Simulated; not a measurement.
**O on Pb(100): change of the work function**

How does O on the top site change the work function of Pb(100) as the layer fills?

Calculated with an electronic-structure code; plane-wave DFT, PBEsol, built-in PAW, in the first sound run; inputs show where later runs differ.

Most raw output is cut from this account.

**1. The structure**

The cell holds 4 atoms: 4 Pb. Its edges and angles: a = 3.500 Å, b = 3.500 Å, c = 25.425 Å, α = 90.0°, β = 90.0°, γ = 90.0°. Vacuum lies along c.

**2. The clean slab**

The bare slab comes first, as the zero from which every change is counted. The two lowest layers are held at bulk places and the upper ones relax. The dipole correction removes the false field that a one-sided slab makes across the periodic vacuum, so each face gets a flat vacuum level of its own.

Input file input.yaml:

```yaml
crystal:
  lattice:
    - [3.5001785669, 0.0, 0.0]
    - [0.0, 3.5001785669, 0.0]
    - [0.0, 0.0, 25.425]
  atoms:
    - { symbol: Pb, position: [0.5, 0.5, 0.3539823009] }
    - { symbol: Pb, position: [0.0, 0.0, 0.4513274336] }
    - { symbol: Pb, position: [0.5, 0.5, 0.5486725664] }
    - { symbol: Pb, position: [0.0, 0.0, 0.6460176991] }
kpoints:
  mp_grid: { grid: [9, 9, 1] }
hamiltonian:
  xc: pbesol
scf:
  occupations: { method: fermi_dirac, width: 0.1 }
  convergence: { dr2_threshold: 1.0e-08 }
efield:
  axis: 3
  dipole_correction: true
  ramp_position: 0.97
  ramp_width: 0.06
relax:
  f_tol: 0.02
  max_steps: 60
  constraints: [{ sites: [0, 1] }]
output:
  write_potential: true
  write_density: true
  volumetric_format: npy
```

Started as:

```bash
> dft run input.yaml --threads 4 --pin off --max-ram 12288MiB --backend cpu --events-out ev --progress --plain --runs-dir out
```

Wall time 7.6 s (4 threads of Arm Neoverse V2, shared host); peak memory 0.61 GiB; 29 s of CPU time.

Step by step:

```csv
step,energy less that of the first step (eV),largest force component (eV/Å)
1,0.0000,0.4603
2,-0.0451,0.0677
3,-0.0457,0.0111
```

Forces are held to the 8 operations that the run works with; a distortion that breaks them can't arise in this run.

The atoms that moved most (Å):

```
atom     dx     dy      dz  length
 Pb4  0.000  0.000  -0.131   0.131
 Pb3  0.000  0.000   0.078   0.078
```

Final coordinates:

```cif
data_structure
_symmetry_space_group_name_H-M 'P 1'
_symmetry_Int_Tables_number 1
_cell_length_a 3.5002
_cell_length_b 3.5002
_cell_length_c 25.4250
_cell_angle_alpha 90.000
_cell_angle_beta 90.000
_cell_angle_gamma 90.000
_cell_volume 311.49
loop_
_atom_site_label
_atom_site_type_symbol
_atom_site_fract_x
_atom_site_fract_y
_atom_site_fract_z
_atom_site_occupancy
Pb1 Pb 0.50000 0.50000 0.35398 1
Pb2 Pb 0.00000 0.00000 0.45133 1
Pb3 Pb 0.50000 0.50000 0.55175 1
Pb4 Pb 0.00000 0.00000 0.64087 1
```

Numbers from this step:

- energy at zero smearing: -47019.1585 eV
- work function, upper face: 3.903 eV
- work function, lower face: 3.870 eV
- dipole along the normal: -0.002190 e·Å
- step between the vacuum levels: 0.03235 eV

Running mean over 2.475 Å of the planar mean; the ramp of the sawtooth is left out. The electron's electrostatic potential energy less the Fermi level by z:

z (Å), electron's electrostatic potential energy less the Fermi level (eV) and a bar from the least value:
```
      3.0       3.87 ##############################
      3.5       3.87 ##############################
      4.0       3.87 ##############################
      4.5       3.87 ##############################
      5.0       3.86 ##############################
      5.5       3.84 ##############################
      6.0       3.77 ##############################
      6.5       3.54 #############################
      7.0       2.71 ###########################
      7.5       0.52 ####################
      8.0      -2.18 #############
      8.5      -4.40 ######
      9.0      -5.22 ####
      9.5      -5.40 ###
     10.0      -5.43 ###
     10.5      -5.43 ###
     11.0      -5.43 ###
     11.5      -5.40 ###
     12.0      -5.23 ####
     12.5      -5.07 ####
     13.0      -5.07 ####
     13.5      -5.26 ####
     14.0      -5.57 ###
     14.5      -6.17 #
     15.0      -6.54 
     15.5      -6.47 
     16.0      -5.85 ##
     16.5      -5.12 ####
     17.0      -3.62 ########
     17.5      -1.04 ################
     18.0       1.59 #######################
     18.5       3.24 ############################
     19.0       3.70 #############################
     19.5       3.84 ##############################
     20.0       3.88 ##############################
     20.5       3.90 ##############################
     21.0       3.90 ##############################
     21.5       3.90 ##############################
     22.0       3.90 ##############################
```

The relaxation took 3 steps and lowered the energy by 0.046 eV; the largest force on the free atoms ends at 0.011 eV/Å.

The work function of the upper face is 3.90 eV.

**3. Adsorbate added, k-mesh 5×5×1, coverage 0.25 ML**

System of this step: Pb16O (O/Pb(100)). The cell holds 17 atoms: 16 Pb and 1 O. Cell: a = 7.000 Å, b = 7.000 Å, c = 27.414 Å, α = 90.0°, β = 90.0°, γ = 90.0°. Vacuum lies along c.

The clean slab as it ended is repeated in the plane and the adsorbate is set on one face; the cell's size fixes the coverage, and the k-mesh shrinks with it to keep the sampling density about even. Adsorbate and upper layers relax, since the dipole depends on the height.

Input file input.yaml:

```yaml
crystal:
  lattice:
    - [7.0003571338, 0.0, 0.0]
    - [0.0, 7.0003571338, 0.0]
    - [0.0, 0.0, 27.4140343358]
  atoms:
    - { symbol: Pb, position: [0.25, 0.25, 0.3282989979] }
    - { symbol: Pb, position: [0.0, 0.0, 0.4185812222] }
    - { symbol: Pb, position: [0.25, 0.25, 0.5117176276] }
    - { symbol: Pb, position: [0.0, 0.0, 0.5943683493] }
    - { symbol: Pb, position: [0.25, 0.75, 0.3282989979] }
    - { symbol: Pb, position: [0.0, 0.5, 0.4185812222] }
    - { symbol: Pb, position: [0.25, 0.75, 0.5117176276] }
    - { symbol: Pb, position: [0.0, 0.5, 0.5943683493] }
    - { symbol: Pb, position: [0.75, 0.25, 0.3282989979] }
    - { symbol: Pb, position: [0.5, 0.0, 0.4185812222] }
    - { symbol: Pb, position: [0.75, 0.25, 0.5117176276] }
    - { symbol: Pb, position: [0.5, 0.0, 0.5943683493] }
    - { symbol: Pb, position: [0.75, 0.75, 0.3282989979] }
    - { symbol: Pb, position: [0.5, 0.5, 0.4185812222] }
    - { symbol: Pb, position: [0.75, 0.75, 0.5117176276] }
    - { symbol: Pb, position: [0.5, 0.5, 0.5943683493] }
    - { symbol: O, position: [0.0, 0.0, 0.6717010021] }
kpoints:
  mp_grid: { grid: [5, 5, 1] }
hamiltonian:
  xc: pbesol
scf:
  occupations: { method: fermi_dirac, width: 0.1 }
  convergence: { dr2_threshold: 1.0e-08 }
efield:
  axis: 3
  dipole_correction: true
  ramp_position: 0.97
  ramp_width: 0.06
relax:
  f_tol: 0.02
  max_steps: 60
  constraints: [{ sites: [0, 1, 4, 5, 8, 9, 12, 13] }]
output:
  bader: true
  dos: { projected: true, e_range: [-8, 4] }
  write_potential: true
  write_density: true
  volumetric_format: npy
  elf: true
```

The job ended after 2.2 min (4 threads; peak memory 3.9 GiB; 8.9 min of CPU time).

The steps of the relaxation:

```
step  energy less that of the first step (eV)  largest force component (eV/Å)
   1                                   0.0000                          2.2339
   2                                  -0.1941                          0.6034
   3                                  -0.2030                          0.0503
   4                                  -0.2031                          0.0107
```

The run keeps the 8 symmetry operations that it works with, so distortions that break them were not tested.

The atoms that moved most (Å):

```csv
atom,dx,dy,dz,length
O17,0.000,0.000,-0.105,0.105
Pb8,0.000,0.000,0.044,0.044
Pb12,0.000,0.000,0.044,0.044
Pb4,0.000,0.000,0.041,0.041
Pb15,-0.027,-0.027,-0.013,0.040
Pb7,0.027,-0.027,-0.013,0.040
Pb11,-0.027,0.027,-0.013,0.040
Pb3,0.027,0.027,-0.013,0.040
```

Final coordinates:

```xyz
17
Lattice="7.0004 0.0000 0.0000 0.0000 7.0004 0.0000 0.0000 0.0000 27.4140" Properties=species:S:1:pos:R:3
Pb    1.7501    1.7501    9.0000
Pb    0.0000    0.0000   11.4750
Pb    1.7768    1.7768   14.0157
Pb    0.0000    0.0000   16.3346
Pb    1.7501    5.2503    9.0000
Pb    0.0000    3.5002   11.4750
Pb    1.7768    5.2236   14.0157
Pb    0.0000    3.5002   16.3385
Pb    5.2503    1.7501    9.0000
Pb    3.5002    0.0000   11.4750
Pb    5.2236    1.7768   14.0157
Pb    3.5002    0.0000   16.3385
Pb    5.2503    5.2503    9.0000
Pb    3.5002    3.5002   11.4750
Pb    5.2236    5.2236   14.0157
Pb    3.5002    3.5002   16.3192
O     0.0000    0.0000   18.3095
```

Numbers from this step:

- energy at zero smearing: -188634.5028 eV
- work function, upper face: 5.727 eV
- work function, lower face: 3.899 eV
- dipole along the normal: -0.4949 e·Å
- step between the vacuum levels: 1.827 eV

Running mean over 2.475 Å of the planar mean; the ramp of the sawtooth is left out. The electron's electrostatic potential energy less the Fermi level by z:

| z (Å) | electron's electrostatic potential energy less the Fermi level (eV) |
| --- | --- |
| 3.5 | 3.90 |
| 4.0 | 3.90 |
| 4.5 | 3.90 |
| 5.0 | 3.89 |
| 5.5 | 3.87 |
| 6.0 | 3.80 |
| 6.5 | 3.57 |
| 7.0 | 2.76 |
| 7.5 | 0.577 |
| 8.0 | -2.10 |
| 8.5 | -4.30 |
| 9.0 | -5.12 |
| 9.5 | -5.28 |
| 10.0 | -5.31 |
| 10.5 | -5.32 |
| 11.0 | -5.32 |
| 11.5 | -5.29 |
| 12.0 | -5.16 |
| 12.5 | -5.02 |
| 13.0 | -5.03 |
| 13.5 | -5.19 |
| 14.0 | -5.43 |
| 14.5 | -5.88 |
| 15.0 | -6.17 |
| 15.5 | -6.12 |
| 16.0 | -5.64 |
| 16.5 | -4.96 |
| 17.0 | -3.60 |
| 17.5 | -1.03 |
| 18.0 | 1.90 |
| 18.5 | 3.96 |
| 19.0 | 4.76 |
| 19.5 | 5.26 |
| 20.0 | 5.61 |
| 20.5 | 5.71 |
| 21.0 | 5.72 |
| 21.5 | 5.73 |
| 22.0 | 5.73 |
| 22.5 | 5.73 |
| 23.0 | 5.73 |
| 23.5 | 5.73 |
| 24.0 | 5.73 |

The density of states has structure finer than the step of the table below, so its rows give means over 0.25 eV, whole bins alone (the curve runs from -8 to 1.98 eV). Peaks (eV: height): -7.820: 21.0, -7.520: 20.4, -7.370: 20.7, -2.020: 25.1, -0.240: 39.8, 1.080: 21.9, 1.590: 24.4.

Density of states against energy, zero at the Fermi level; means over each step:

```
energy (eV)  density of states (states/eV a cell)
      -7.75                                  12.0
      -7.50                                  9.83
      -7.25                                  13.5
      -7.00                                  13.4
      -6.75                                  9.28
      -6.50                                  2.00
      -6.25                                     0
      -6.00                                     0
      -5.75                                     0
      -5.50                                     0
      -5.25                                     0
      -5.00                                     0
      -4.75                                     0
      -4.50                                     0
      -4.25                                     0
      -4.00                                     0
      -3.75                                     0
      -3.50                                  3.14
      -3.25                                  4.59
      -3.00                                  6.57
      -2.75                                  6.20
      -2.50                                  12.3
      -2.25                                  13.5
      -2.00                                  17.3
      -1.75                                  13.6
      -1.50                                  9.94
      -1.25                                  10.3
      -1.00                                  9.87
      -0.75                                  12.8
      -0.50                                  6.15
      -0.25                                  11.1
       0.00                                  9.90
       0.25                                  6.72
       0.50                                  7.05
       0.75                                  12.6
       1.00                                  11.0
       1.25                                  12.8
       1.50                                  14.2
       1.75                                  14.9
```

Projected DOS per atom over height of the atomic layer and energy from the Fermi level. Layers: Pb4 Pb4 Pb4 Pb4 O from below.

Ten even steps from '_' (0.00 states/eV) to '@' (2.50 states/eV), each cell a mean:
```
----::--..
--::::--..
--::..::__
::........
::....::--
::....::++
::......@@
::::....@@
==--::--++
::----::==
__..::..::
__......__
__________
__________
__________
__________
__________
__________
__________
::::::::..
::::--::__
--::..::__
```
Columns: height of the atomic layer (Å) from 9 to 18.3 (not evenly spaced); rows upwards: energy from the Fermi level (eV) from -7.96 to 1.95.

Valence density in the ca plane at fractional y = 0.000, with atoms of Pb and O within 0.2 Å of it. It is the smooth field of the valence electrons, not physical close to the nuclei.

Values in units of 1e0 e/Å³, 10 rows by 16 columns, each cell a mean:
```
0.1 0.9 4.2 0.6 0.1 0.1 1.6 3.8 1.3 2.4 0.1 0.0 0.0 0.0 0.0 0.0
0.1 0.2 0.5 0.1 0.1 0.1 0.3 0.4 0.2 0.2 0.0 0.0 0.0 0.0 0.0 0.0
0.1 0.1 0.1 0.1 0.1 0.1 0.1 0.1 0.0 0.0 0.0 0.0 0.0 0.0 0.0 0.0
0.1 0.3 1.0 0.2 0.1 0.1 0.4 0.9 0.1 0.0 0.0 0.0 0.0 0.0 0.0 0.0
0.1 1.2 5.9 0.7 0.1 0.1 2.1 5.3 0.4 0.0 0.0 0.0 0.0 0.0 0.0 0.0
0.1 0.9 4.2 0.6 0.1 0.1 1.5 3.8 0.3 0.0 0.0 0.0 0.0 0.0 0.0 0.0
0.1 0.2 0.5 0.1 0.1 0.1 0.3 0.4 0.1 0.0 0.0 0.0 0.0 0.0 0.0 0.0
0.1 0.1 0.1 0.1 0.1 0.1 0.1 0.1 0.0 0.0 0.0 0.0 0.0 0.0 0.0 0.0
0.1 0.3 1.0 0.2 0.1 0.1 0.4 0.9 0.3 0.4 0.0 0.0 0.0 0.0 0.0 0.0
0.1 1.2 5.9 0.7 0.1 0.1 2.1 5.3 1.7 3.5 0.1 0.0 0.0 0.0 0.0 0.0
```
Columns run along c (16.0 Å, from fractional 0.34 to 0.92 of the cell), rows up along a (7.0 Å). Atoms in or near the plane, at fractional coordinates: Pb at (0.42, 0.00), Pb at (0.60, 0.00), Pb at (0.42, 0.50), Pb at (0.60, 0.50), O at (0.67, 0.00).

Electrostatic potential energy in the ca plane at fractional y = 0.000, with atoms of Pb and O within 0.2 Å of it. With pseudopotentials it is smooth inside the atoms' cores, unlike the true potential.

Ten even steps from '0' (-41 eV) to '9' (7 eV), each cell a mean:
```
99872021058999998302204610389999999999999999
99985100378999998610026875899999999999999999
99988655789999998865578999999999999999999999
99998888899999999888889999999999999999999999
99999888999998899988889999999999999999999999
99998888899999999888889999999999999999999999
99987645789999998864568999999999999999999999
99985100378999998610026899999999999999999999
99871021058999987302104899999999999999999999
99861132058999987203203799999999999999999999
99873000168999998400005899999999999999999999
99986312588999998742247899999999999999999999
99998777889999999887788999999999999999999999
99999888899998999988889999999999999999999999
99999888899998999988889999999999999999999999
99998777889999999887788999999999999999999999
99986312588999998741247998999999999999999999
99873010168999998500005732599999999999999999
99861132058999997303303400189999999999999999
```
Columns run along c (16.0 Å, from fractional 0.34 to 0.92 of the cell; values clipped at the 3rd and 97th percentile), rows up along a (7.0 Å). Atoms in or near the plane, at fractional coordinates: Pb at (0.42, 0.00), Pb at (0.60, 0.00), Pb at (0.42, 0.50), Pb at (0.60, 0.50), O at (0.67, 0.00).

ELF in the ca plane at fractional y = 0.000, with atoms of Pb and O within 0.2 Å of it. It is the smooth field of the valence electrons, not physical close to the nuclei.

Ten even steps from '0' (0.00) to '9' (0.83), each cell a mean:
```
12244101443210135520023787995200000000000000
12234434443111124543343699974100000000000000
22233444432111113444432467752100000000000000
22223333321122222333321123321000000000000000
22222222211122222222211000000000000000000000
22233333321122223333332100000000000000000000
22233444432112223344444320000000000000000000
22234433443111223343345542000000000000000000
12344100343111123420035553100000000000000000
12344100343211123420025553100000000000000000
12234312443111223431145552000000000000000000
22234444442112223344455431000000000000000000
22233344322112223334443210000000000000000000
22222222221122222233221000000000000000000000
22222222221122222233221112210000000000000000
22233344322111122344332246532000000000000000
22234444442111123444443589863100000000000000
12234312443210125531133699985200000000000000
11344100344210135510013765996200000000000000
```
Columns run along c (16.0 Å, from fractional 0.34 to 0.92 of the cell), rows up along a (7.0 Å). Atoms in or near the plane, at fractional coordinates: Pb at (0.42, 0.00), Pb at (0.60, 0.00), Pb at (0.42, 0.50), Pb at (0.60, 0.50), O at (0.67, 0.00).

The relaxation took 4 steps and lowered the energy by 0.20 eV; the largest force on the free atoms ends at 0.011 eV/Å.

By hand: a sheet of dipoles makes a step −p/(ε₀A) in the electron's potential. With e/ε₀ = 180.95 V·Å, p = -0.4949 e·Å and A = 49.01 Å², that is −180.95 × (-0.4949) / 49.01 = +1.827 eV, and the two vacuum levels of the run differ by +1.827 eV.

The covered face has 5.73 eV, +1.82 eV against the clean one; the bare back face has moved by +0.03 eV, a measure of how thin the slab is.

(Part 1 of 2 ends here.)

[Logs are printed without paths, hosts, clocks, repeated set-up lines and the standing remarks that a program may print on its own settings, such as how far it seeks lower states.]

[Hosts, paths, dates, database ids (printed as entryN), source tags and the programs' standing remarks are cut or masked in the printed files.]

[Maps of the electrostatic potential energy from the program leave out the sawtooth potential of an applied field or a dipole correction, so their vacuum need not be flat; planar profiles and work functions include it.]

[The density of states shown here was stored with 400 of the rows of the run's finer table, so its peaks can read low, often by over a quarter, or be missed, and its means over a window can be off by a tenth or more.]
